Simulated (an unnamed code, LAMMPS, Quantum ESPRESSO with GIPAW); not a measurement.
# From local structure to NMR parameters in Si3Al4Sr2K4O16

The model is an aluminosilicate glass of 29 atoms, Si3Al4Sr2K4O16, relaxed by DFT.

```
Si Al Sr K O
1.0
     8.07634    0.20626   -0.02418
     0.20626    7.48010   -0.13352
    -0.02418   -0.13352    7.75427
Si Al Sr K O
3 4 2 4 16
Cartesian
  2.1435 5.3443 0.3783
  4.1323 0.1671 0.5137
  0.7837 6.3104 5.5513
  6.1844 0.9840 6.1902
  1.0595 4.1618 3.0408
  6.3466 3.1600 4.0298
  3.8547 3.2616 1.8373
  6.8134 1.4224 1.7382
  6.6204 4.6758 7.4425
  6.2464 6.2156 3.5423
  3.2419 1.0941 4.0559
  3.5764 5.1063 5.1692
  1.5576 2.0193 7.0154
  4.5274 0.3948 6.7151
  1.3165 5.1145 6.6766
  5.9949 1.4524 4.4709
  3.3253 4.2023 0.3932
  5.5716 6.8514 1.0832
  6.9175 2.1218 7.3255
  5.9330 4.3048 5.2418
  2.7112 3.5743 3.1372
  5.4882 3.4881 2.4283
  0.9401 5.0158 1.4380
  2.8731 6.8163 0.5026
  -0.1038 2.8766 3.2659
  7.3658 6.9287 6.0795
  1.6420 -0.0077 5.5680
  0.6821 5.4599 4.1615
  3.7984 1.5497 1.3435
```

Atoms are numbered through the whole cell, in this order.

```
atom       surroundings          further  mean bond (Å)  bridge angle (°)
 Si1                 Q4  next 2 Al, 2 Si          1.648               133
 Si2                 Q3  next 2 Al, 1 Si          1.653               143
 Si3                 Q3  next 2 Al, 1 Si          1.646               141
 Sr8              Sr[6]                -          2.643                 -
 Sr9              Sr[6]                -          2.710                 -
 O14   bridging Al-O-Si         near 3 K          1.742               125
 O15   bridging Si-O-Si   near 2 K, 1 Sr          1.696               133
 O16   bridging Al-O-Al   near 2 K, 1 Sr          1.795               118
 O17   bridging Al-O-Si         near 2 K          1.723               126
 O18  non-bridging Si-O   near 1 K, 2 Sr          1.627                 -
 O19  non-bridging Al-O   near 1 K, 2 Sr          1.767                 -
 O20  non-bridging Al-O   near 2 K, 1 Sr          1.718                 -
 O21   bridging Al-O-Al         near 2 K          1.758               129
 O22   bridging Al-O-Al   near 1 K, 1 Sr          1.799               135
 O23   bridging Al-O-Si        near 1 Sr          1.728               128
 O24   bridging Si-O-Si         near 1 K          1.668               145
 O25   bridging Al-O-Al        near 1 Sr          1.778               129
 O26   bridging Al-O-Si   near 1 K, 1 Sr          1.732               134
 O27  non-bridging Si-O         near 3 K          1.580                 -
 O28   bridging Al-O-Si         near 2 K          1.694               156
 O29   bridging Al-O-Si   near 2 K, 1 Sr          1.715               160
```

**Question.** What NMR parameters does DFT with PBE give for these sites (GIPAW shieldings, PAW field gradients)?

Reference lines, from the same functional and files: 29Si: δ = (307.6 − σ) / 1.246, zero at TMS, fitted to 11 measured sites in Al2Si2O5(OH)4, Al2SiO5, BaSiO3, Li2Si2O5, LiAlSi2O6, Mg3Si4O10(OH)2, Na2Si2O5, SiO2 and SrLi2SiO4 and others, with a scatter of 1.4 ppm (standard error over the points kept). Those crystals were relaxed in atoms and cell by the unnamed code on the PAW set used for this model (soft_1). The σ that goes into the line is σ_iso plus the shape term of a spherical sample, 7.7 ppm here. The silicon line rests on four-coordinate oxides alone.

σ_iso holds no macroscopic shape term. C_Q is for 87Sr and 17O.

```
atom  σ_iso (ppm)  span (ppm)  δ_iso (ppm)  C_Q (MHz)   η_Q
 Si1        406.3        46.5        -85.4          -     -
 Si2        405.4        63.5        -84.7          -     -
 Si3        407.1       130.1        -86.1          -     -
 Sr8         2826         372            -       83.7  0.60
 Sr9         2957         260            -       72.9  0.76
 O14        183.3        55.6            -      -4.17  0.38
 O15        168.4        52.9            -      -4.88  0.41
 O16        188.4        25.4            -       2.20  0.93
 O17        196.0        39.7            -      -3.84  0.46
 O18        109.4        52.8            -      -3.00  0.45
 O19         39.3       163.2            -      -2.04  0.33
 O20         62.6       149.5            -      -1.71  0.30
 O21        192.2         8.0            -      -2.25  0.39
 O22        167.0        41.9            -      -2.41  0.14
 O23        189.2        48.3            -      -3.87  0.30
 O24        184.6        77.2            -      -6.13  0.19
 O25        171.0       103.5            -      -2.33  0.82
 O26        179.7        47.2            -      -3.93  0.43
 O27        136.4        90.7            -      -2.61  0.38
 O28        189.4        58.4            -      -4.50  0.40
 O29        187.0        51.2            -      -4.47  0.14
```

Non-bridging oxygens have smaller couplings than bridging ones (mean P_Q 2.4 against 3.9 MHz), as their bonds to the modifiers are more ionic. Al-O-Si bridges have a mean P_Q of 4.2 MHz and Si-O-Si bridges 5.6 MHz, the drop that parts them in ¹⁷O MQMAS. The mean 29Si shift doesn't fall clearly at every step from Q3 to Q4 here (-0.1 ppm per bridge), as the usual order would have it; the classes hold few atoms. A cell this small, quenched at 20 K/ps, samples local units but gives no reliable shares of them. Strain and the lack of motion tend to raise the couplings of tetrahedral and modifier sites above measured ones. Non-bridging oxygen on aluminium is rare in real glasses unless modifiers are in large excess, and a fast quench makes more of it. In tests on four oxide crystals this set-up gave field gradients 4 to 9 % above those of a second PAW code at oxygen, and 6 % below at Al in corundum. Semilocal functionals place the empty d states of Sr too low, which deshields neighbouring O and F too much. The k mesh (2×2×2, shifted) is coarse and was not converged for this cell.

Wall times in the study that this comes from, which may hold more runs than are used here (PBE, K4Sr2Al4Si3O16, 29 atoms, k-mesh 2×2×2), on shared hosts:

| program | run | cutoff | hardware | wall time |
| --- | --- | --- | --- | --- |
| unnamed code | SCF and fields at the nuclei | 420 eV | 4 threads of Arm Neoverse V1 | 18 s |

Each time is that of one step. Some steps read the files of earlier runs, which need not all be listed here.

[Logs are printed without paths, hosts, clocks, repeated set-up lines and the standing remarks that a program may print on its own settings, such as how far it seeks lower states.]

[Hosts, paths, dates, database ids (printed as entryN), source tags and the programs' standing remarks are cut or masked in the printed files.]

[Where a shifted k mesh is named, it is that of the shielding runs; field gradients and relaxations by the unnamed code can have run on the unshifted mesh.]

[This study's Quantum ESPRESSO runs used a patched development version (8.0dev).]
